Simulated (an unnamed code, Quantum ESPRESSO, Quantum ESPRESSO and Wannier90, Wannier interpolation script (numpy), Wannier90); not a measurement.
## free-standing square Os monolayer, spacing 3.069 A: anomalous Hall and Nernst conductivities from Wannier functions

Aim: the intrinsic anomalous Hall and Nernst conductivities of free-standing square Os monolayer, spacing 3.069 A, and how far they are converged.

Calculated with Quantum ESPRESSO and Wannier90; PBE, plane waves, spinors with spin–orbit coupling; Wannier interpolation.

Most raw output is cut from this account.

### 1. The starting structure

The cell holds 1 atom: 1 Os. Cell: a = 3.069 Å, b = 3.069 Å, c = 14.000 Å, α = 90.0°, β = 90.0°, γ = 90.0°. model lattice. Vacuum lies along c.

Structure file:

```cif
data_structure
_symmetry_space_group_name_H-M 'P 1'
_symmetry_Int_Tables_number 1
_cell_length_a 3.0690
_cell_length_b 3.0690
_cell_length_c 14.0000
_cell_angle_alpha 90.000
_cell_angle_beta 90.000
_cell_angle_gamma 90.000
_cell_volume 131.86
loop_
_atom_site_label
_atom_site_type_symbol
_atom_site_fract_x
_atom_site_fract_y
_atom_site_fract_z
_atom_site_occupancy
Os1 Os 0.00000 0.00000 0.50000 1
```

 

### 2. SCF on spinors

Without spin–orbit coupling the anomalous Hall conductivity of a collinear magnet vanishes, so the run uses two-component states. It also sets the energy scale for the windows of the Wannier step. With the coupling on, the direction of the moments lowers the symmetry and decides which components may be finite.

Starting order: parallel moments, majority spin along (0.00, 0.00, 1.00).

scf.in reads:

```
&control
  calculation = 'scf', prefix = 'w', outdir = './tmp', pseudo_dir = './pseudo'
/
&system
  ibrav = 0, nat = 1, ntyp = 1
  ecutwfc = 50
  occupations = 'smearing', smearing = 'mv', degauss = 0.009996
  nbnd = 29
  noncolin = .true., lspinorb = .true.
  starting_magnetization(1) = 0.094, angle1(1) = 0.0000, angle2(1) = 0.0000
/
&electrons
  conv_thr = 1e-09, mixing_beta = 0.4, mixing_mode = 'plain', electron_maxstep = 100
/
CELL_PARAMETERS angstrom
 3.06900000 0.00000000 0.00000000
 0.00000000 3.06900000 0.00000000
 0.00000000 0.00000000 14.00000000
ATOMIC_SPECIES
 Os 1.0 Os.upf
ATOMIC_POSITIONS crystal
 Os 0.00000000 0.00000000 0.50000000
K_POINTS automatic
 7 7 1 0 0 0
```

Launch:

```bash
OMP_NUM_THREADS=1 mpirun -n 2 pw.x -nk 2 -in scf.in > scf.out
```

Run time: 43 s. Hardware: 2 MPI ranks of Arm Neoverse V2, shared host.

This step gave:

```yaml
fermi_energy: -1.583 eV
magnetization: 0, 0, 2.45 μB
absolute_magnetization: 2.51 μB
```

Spin moment in the sphere by atom:

| atom | x (μB) | y (μB) | z (μB) | size |
| --- | --- | --- | --- | --- |
| Os1 | 0.00 | 0.00 | 2.14 | 2.14 |

The run ends ferromagnetic, in the typed pattern.

### 3. States along a path

A path that lies mostly off the mesh serves as the test of the interpolation.

bands.in reads:

```
&control
  calculation = 'bands', prefix = 'w', outdir = './tmp', pseudo_dir = './pseudo', verbosity = 'low'
/
&system
  ibrav = 0, nat = 1, ntyp = 1
  ecutwfc = 50
  occupations = 'smearing', smearing = 'mv', degauss = 0.009996
  nbnd = 29
  noncolin = .true., lspinorb = .true.
  starting_magnetization(1) = 0.094, angle1(1) = 0.0000, angle2(1) = 0.0000
/
&electrons
  conv_thr = 1e-09, mixing_beta = 0.4, mixing_mode = 'plain', electron_maxstep = 100, diago_full_acc = .true.
/
CELL_PARAMETERS angstrom
 3.06900000 0.00000000 0.00000000
 0.00000000 3.06900000 0.00000000
 0.00000000 0.00000000 14.00000000
ATOMIC_SPECIES
 Os 1.0 Os.upf
ATOMIC_POSITIONS crystal
 Os 0.00000000 0.00000000 0.50000000
K_POINTS crystal_b
4
 0.00000000 0.00000000 0.00000000 10
 0.00000000 0.50000000 0.00000000 10
 0.50000000 0.50000000 0.00000000 10
 0.00000000 0.00000000 0.00000000 10
```

Launch:

```bash
OMP_NUM_THREADS=1 mpirun -n 2 pw.x -nk 2 -in bands.in > bands.out
```

It took 52 s on 2 MPI ranks; 1.7 min of CPU time.

### 4. Non-self-consistent run

This interface needs every point of a uniform mesh, without symmetry, and many empty states for the outer window.

nscf.in reads:

```
&control
  calculation = 'nscf', prefix = 'w', outdir = './tmp', pseudo_dir = './pseudo', verbosity = 'low'
/
&system
  ibrav = 0, nat = 1, ntyp = 1
  ecutwfc = 50
  occupations = 'smearing', smearing = 'mv', degauss = 0.009996
  nbnd = 89
  noncolin = .true., lspinorb = .true.
  starting_magnetization(1) = 0.094, angle1(1) = 0.0000, angle2(1) = 0.0000
  nosym = .true., noinv = .true.
/
&electrons
  conv_thr = 1e-09, mixing_beta = 0.4, mixing_mode = 'plain', electron_maxstep = 100, diago_full_acc = .true.
/
CELL_PARAMETERS angstrom
 3.06900000 0.00000000 0.00000000
 0.00000000 3.06900000 0.00000000
 0.00000000 0.00000000 14.00000000
ATOMIC_SPECIES
 Os 1.0 Os.upf
ATOMIC_POSITIONS crystal
 Os 0.00000000 0.00000000 0.50000000
K_POINTS crystal
25
 0.0000000000 0.0000000000 0.0000000000 0.04000000
 0.0000000000 0.2000000000 0.0000000000 0.04000000
 0.0000000000 0.4000000000 0.0000000000 0.04000000
 ... (the rest of the uniform mesh)
```

Launch:

```bash
OMP_NUM_THREADS=1 mpirun -n 2 pw.x -nk 2 -in nscf.in > nscf.out
```

Elapsed: 3.3 min, on 2 MPI ranks; 6.6 min of CPU time.

### 5. The interface to Wannier90

Overlaps between neighbouring points give spreads and the position operator; the spin matrices serve the spin current.

pw2wan.in reads:

```
&inputpp
  outdir = './tmp', prefix = 'w', seedname = 'w'
  write_mmn = .true., write_amn = .true., write_spn = .true., spn_formatted = .true.
/
```

Launch:

```bash
OMP_NUM_THREADS=1 mpirun -n 2 pw2wannier90.x -in pw2wan.in > pw2wannier90.out
```

Elapsed: 25 s, on 2 MPI ranks; 50 s of CPU time.

### 6. Wannier90

The subspace is chosen for smoothness across the zone with the frozen states kept; with no localisation steps the functions are the projections of the trial orbitals on that subspace.

w.win reads:

```
num_wann = 18
num_bands = 81
exclude_bands = 1-8
dis_win_max = 24.02
dis_froz_max = 1.42
dis_num_iter = 100
dis_conv_tol = 1e-7
dis_mix_ratio = 0.8
num_iter = 0
conv_tol = 1e-6
conv_window = 4
num_print_cycles = 50
guiding_centres = true
spinors = true
spn_formatted = true
write_u_matrices = true
begin projections
f=0.000000,0.000000,0.500000:s;p;d
end projections
begin unit_cell_cart
ang
 3.06900000 0.00000000 0.00000000
 0.00000000 3.06900000 0.00000000
 0.00000000 0.00000000 14.00000000
end unit_cell_cart
begin atoms_frac
Os 0.00000000 0.00000000 0.50000000
end atoms_frac
mp_grid = 5 5 1
begin kpoints
 0.0000000000 0.0000000000 0.0000000000
 0.0000000000 0.2000000000 0.0000000000
 0.0000000000 0.4000000000 0.0000000000
 ... (the rest of the uniform mesh)
end kpoints
```

Launch:

```bash
OMP_NUM_THREADS=1 mpirun -n 2 wannier90.x w > wannier90.out
```

Read from the output:

| Property | Result |
| --- | --- |
| gauge-invariant spread | 19.68 Å² |
| diagonal spread | 0.003544 Å² |
| off-diagonal spread | 12.38 Å² |
| total spread | 32.06 Å² |

### 7. Check of the interpolation

Before any sum the model is held against the path.

w.win reads:

```
(the same file with)
geninterp = true
```

Launch:

```bash
OMP_NUM_THREADS=1 postw90.x w > geninterp.out
```

Wannier model against the run's bands. The electronic bands at the labelled points (eV, zero at the Fermi level; # counts the bands kept):

```csv
point,#4,#5,#6,#7,#8,#9,#10,#11
Γ,-2.23,-2.17,-1.10,-0.29,0.27,0.28,0.92,1.26
halfway,-1.94,-1.84,-1.30,-0.50,-0.40,-0.08,0.49,1.25
X,-1.76,-1.15,-0.71,-0.48,0.60,0.85,1.26,1.39
halfway,-1.47,-1.24,-0.98,-0.71,-0.44,0.38,0.99,3.20
M,-1.62,-1.44,-0.52,-0.32,1.22,1.65,2.62,4.18
halfway,-1.79,-1.69,-1.29,-0.69,-0.64,-0.17,0.42,0.58
Γ,-2.23,-2.17,-1.10,-0.29,0.27,0.28,0.92,1.26
```

The same for DFT:

```
point     #4     #5     #6     #7    #8    #9   #10   #11
    Γ  -2.23  -2.17  -1.10  -0.29  0.27  0.28  0.92  1.26
    X  -1.76  -1.14  -0.70  -0.48  0.60  0.85  1.24  1.39
    M  -1.63  -1.44  -0.52  -0.31  1.22  1.66  2.63  4.00
    Γ  -2.23  -2.17  -1.10  -0.29  0.27  0.28  0.92  1.26
```

This step gave:

```yaml
miss_along_the_path_near_the_fermi_energy_r_m_s: 0.0108 eV
miss_along_the_path_near_the_fermi_energy_largest: 0.0481 eV
```

### 8. Hall conductivity by postw90

postw90 sums the same curvature point by point at zero temperature, here on a coarse mesh as a check of size and sign.

w.win reads:

```
(the same file with)
berry = true
berry_task = ahc
berry_kmesh = 50 50 1
berry_curv_adpt_kmesh = 3
berry_curv_adpt_kmesh_thresh = 200
fermi_energy_min = -2.5831
fermi_energy_max = -0.5831
fermi_energy_step = 0.1
```

Launch:

```bash
OMP_NUM_THREADS=1 mpirun -n 2 postw90.x w > ahc.out
```

T = 0 K, mesh [50, 50, 1]. Table of anomalous Hall conductivity, xy by shift of the Fermi energy, zero at the Fermi energy typed for the model:

```
shift of the Fermi energy (eV)  anomalous Hall conductivity, xy (e²/h)
                        -1.000                                   -2.93
                        -0.900                                   -3.29
                        -0.800                                   -3.79
                        -0.700                                   -3.66
                        -0.600                                   -3.75
                        -0.500                                   -4.90
                        -0.400                                   -4.34
                        -0.300                                   -2.75
                        -0.200                                   -1.60
                        -0.100                                   -1.49
                         0.000                                   -1.43
                         0.100                                   -1.58
                         0.200                                   -1.96
                         0.300                                   -1.23
                         0.400                                  -0.773
                         0.500                                  -0.066
                         0.600                                   0.706
                         0.700                                   0.438
                         0.800                                    1.25
                         0.900                                    1.45
                         1.000                                    1.21
```

The scan is centred on the Fermi energy typed for the model. At zero temperature and on this coarse mesh it is a rough check: at zero shift it gives -1.427 against -1.515 from the script's dense sum, whose Fermi energy is moved by +44 meV.

### 9. Berry-phase sums

The Berry curvature peaks sharply where spin–orbit coupling splits states near the Fermi energy, so the sum is repeated on finer meshes, and a temperature smooths the occupation step.

A script takes Wannier90's subspace and gauge as they are, with no iterations of its own, and reads the exact spin matrices. Pairs of states closer than 0.02 eV are damped in the spin and orbital sums (the key broadening serves the optics alone). Meshes are rounded to multiples of the Wannier mesh, and the results are averaged over the point group, which imposes its zeros and equalities. The cell holds 14.0 Å along the normal, vacuum included. Logs give S/cm of that cell; tables and results give the sheet's conductance, and components with a current or field along the normal have no meaning. The axis is that of the majority spin, which the programs print as a positive magnetization.

berry.in reads:

```
seed = w
model = wannier90
reduce_mesh = true
fermi_energy = -1.58311
temperature = 300
threads = 2
electrons = 8
moments = -0.000 -0.000 2.139
meshes = 55 55 1  115 115 1  170 170 1
outer_window = -6.62 24.02
frozen_window = -6.62 1.42
broadening = 0.1
plane = -0.5 -0.5 -0.0  1 0 0  0 1 0
plane_points = 61
node_window = 0.2
node_mesh = 14
```

Launch:

```bash
python berry.py berry.in
```

The job ended after 4.3 s (2 threads; peak memory 0.13 GiB).

Counting electrons on the dense mesh moves the Fermi energy by +44 meV from the typed one; the mesh and smearing of the self-consistent run and the miss of the model all enter. All sums of the script use the moved value.

The model follows the run's bands within 1.5 eV of the Fermi energy to 11 meV r.m.s. and 48 meV at worst, inside the 50 and 400 meV that were set as limits.

On the meshes from coarse to fine the Hall conductance at 300 K reads -1.509, -1.513 and -1.515 e²/h. The last step changes it by under 1 %, so at the Fermi energy the sum has settled for this model.

On the meshes from coarse to fine the spin Hall component z:xy at 300 K reads 0.327, 0.328 and 0.330 (hbar/e) e²/h. The last step changes it by under 1 %, so at the Fermi energy the sum has settled for this model.

T = 300 K, mesh [170, 170, 1]. Table of anomalous Hall conductivity, xy by shift of the Fermi energy, zero at the neutral filling:

```
shift of the Fermi energy (eV)  anomalous Hall conductivity, xy (e²/h)
                         -1.50                                  -0.724
                         -1.40                                   -1.81
                         -1.30                                   -2.24
                         -1.20                                   -2.63
                         -1.10                                   -2.90
                         -1.00                                   -3.04
                         -0.90                                   -3.62
                         -0.80                                   -3.83
                         -0.65                                   -3.74
                         -0.55                                   -4.72
                         -0.45                                   -4.31
                         -0.35                                   -2.90
                         -0.25                                   -1.79
                         -0.15                                   -1.51
                         -0.05                                   -1.45
                          0.00                                   -1.51
                          0.05                                   -1.75
                          0.15                                   -1.95
                          0.25                                   -1.24
                          0.35                                  -0.632
                          0.45                                   -0.04
                          0.55                                   0.411
                          0.65                                   0.305
                          0.80                                    1.55
                          0.90                                    1.59
                          1.00                                   0.667
                          1.10                                   0.532
                          1.20                                   0.527
                          1.30                                   0.202
                          1.40                                   0.215
                          1.50                                   0.059
```

T = 300 K, mesh [170, 170, 1]. Spin Hall conductivity, z:xy against shift of the Fermi energy, zero at the neutral filling:

```
shift of the Fermi energy (eV)  spin Hall conductivity, z:xy ((hbar/e) e²/h)
                         -1.50                                        -0.954
                         -1.35                                        -0.618
                         -1.20                                        -0.135
                         -1.05                                         0.124
                         -0.95                                         0.066
                         -0.80                                        -0.083
                         -0.65                                         0.506
                         -0.50                                         0.379
                         -0.35                                         0.095
                         -0.20                                         0.163
                         -0.05                                         0.222
                          0.00                                          0.33
                          0.05                                         0.561
                          0.20                                         0.811
                          0.35                                         0.646
                          0.50                                         0.848
                          0.65                                         0.769
                          0.80                                          1.23
                          0.95                                         0.991
                          1.05                                         0.644
                          1.20                                         0.618
                          1.35                                         0.543
                          1.50                                          0.42
```

Sign(Ω) log10(1 + |Ω|/Å²), Ω along z of the filled states over k along [1.0, 0.0, 0.0] and k along [0.0, 1.0, 0.0].

Ten even steps from '_' (-0.72) to '@' (1.38), each cell a mean:
```
------==**%%**============++++++++============**%%**==------
----====##%%**==========++++****++++==========**%%##====----
======++%%%%**++++========================++++**%%%%++======
######%%@@@@##****++==::..________..::==++****##@@@@%%######
****####%%%%####**++==----::::::::----==++**####%%%%####****
====++++**######**++==----------------==++**######**++++====
========++****++++========++++++++========++++****++========
========================++++++++++++========================
========::--------========--::::--========--------::========
==++++++__::----==++++==............==++++==----::__++++++==
++**##==__..----++++++--..________..--++++++----..__==##**++
++**##==__..----++++++--..________..--++++++----..__==##**++
==++++++__::----==++++==............==++++==----::__++++++==
========::--------========--::::--========--------::========
========================++++++++++++========================
========++****++++========++++++++========++++****++========
====++++**######**++==----------------==++**######**++++====
****####%%%%####**++==----::::::::----==++**####%%%%####****
######%%@@@@##****++==::..________..::==++****##@@@@%%######
======++%%%%**++++========================++++**%%%%++======
----====##%%**==========++++****++++==========**%%##====----
------==**%%**============++++++++============**%%**==------
```
Columns: k along [1.0, 0.0, 0.0] from -0.5 to 0.5; rows upwards: k along [0.0, 1.0, 0.0] from -0.5 to 0.5.

### 10. Spin Hall conductivity by postw90

postw90 gives one component by its own formula, as a check of size and sign.

w.win reads:

```
(the same file with)
berry = true
berry_task = shc
shc_method = qiao
berry_kmesh = 50 50 1
shc_alpha = 1
shc_beta = 2
shc_gamma = 3
kubo_adpt_smr = false
kubo_smr_fixed_en_width = 0.05
fermi_energy_min = -2.5831
fermi_energy_max = -0.5831
fermi_energy_step = 0.1
```

Launch:

```bash
OMP_NUM_THREADS=1 mpirun -n 2 postw90.x w > shc.out
```

T = 0 K, mesh [50, 50, 1]. Spin Hall conductivity, z:xy against shift of the Fermi energy, zero at the Fermi energy typed for the model:

| shift of the Fermi energy (eV) | spin Hall conductivity, z:xy ((hbar/e) e²/h) |
| --- | --- |
| -1.000 | 0.183 |
| -0.900 | 0.135 |
| -0.800 | -0.151 |
| -0.700 | -0.11 |
| -0.600 | 0.714 |
| -0.500 | 0.484 |
| -0.400 | 0.324 |
| -0.300 | 0.029 |
| -0.200 | 0.184 |
| -0.100 | 0.16 |
| 0.000 | 0.241 |
| 0.100 | 0.54 |
| 0.200 | 0.982 |
| 0.300 | 0.589 |
| 0.400 | 0.604 |
| 0.500 | 0.728 |
| 0.600 | 1.07 |
| 0.700 | 0.938 |
| 0.800 | 1.12 |
| 0.900 | 1.23 |
| 1.000 | 1.01 |

The scan is centred on the Fermi energy typed for the model. At zero temperature and on this coarse mesh it is a rough check: at zero shift it gives 0.241 against 0.330 from the script's dense sum, whose Fermi energy is moved by +44 meV.

### 11. By hand

The log gives -419.1 S/cm for a cell 14.00 Å high. A sheet's conductance is that value times the height: -419.1 S/cm × 14.00×10⁻⁸ cm = -5.868×10⁻⁵ S. One quantum is e²/h = 3.874×10⁻⁵ S, so the sheet carries -1.515 e²/h, whatever the vacuum.

### 12. Outcome

```yaml
state: ferromagnetic
anomalous_hall_conductivity_at_300_k_sigma_xy: -1.515 e²/h
anomalous_nernst_conductivity_at_300_k: 0.81 nA/K, in doubt
spin_hall_conductivity_z_xy_spin_current_field_at_300_k: 0.33 (hbar/e) e²/h
wannier_functions: 18, miss along the path 11 meV r.m.s. near the Fermi energy
```

In words: At 300 K the intrinsic Hall conductivity of the sheet is -1.51 e²/h. The spin Hall conductivity z:xy is 0.33 (hbar/e) e²/h. Within ±1.0 eV this spin Hall component is largest in size, about 1.3, with the Fermi energy shifted by 0.85 eV; away from zero shift the mesh wasn't checked. In doubt: the Nernst value (not checked against a second model). A shift of the Fermi energy by ±0.1 eV moves the largest component between -2.00 and -1.45 e²/h. The curvature on the map reaches about 30 Å². In the results only the spin Hall component with the spin along the moments is given; where spin–orbit splittings are small, it also hangs on the damping of close pairs (0.02 eV here). Only the intrinsic part is computed; wherever there are carriers, scattering adds side-jump and skew parts of either sign. The typed magnetic state was kept; it was not shown to be the lowest, and a real sample may order otherwise. The atoms were not relaxed.

[Logs and program files are shortened in this print: banners, set-up blocks, solver, clock and traceback lines can be left out without a mark of their own.]

[Logs are printed without paths, hosts, clocks, repeated set-up lines and the standing remarks that a program may print on its own settings, such as how far it seeks lower states.]

[Hosts, paths, dates, database ids (printed as entryN), source tags and the programs' standing remarks are cut or masked in the printed files.]

[Where a cell is said to come from a database of computed structures, the database is the Materials Project.]

[Lattice constants of own cells that a recipe calls measured were typed without a cited source.]

[This study's Quantum ESPRESSO runs used version 7.5.]
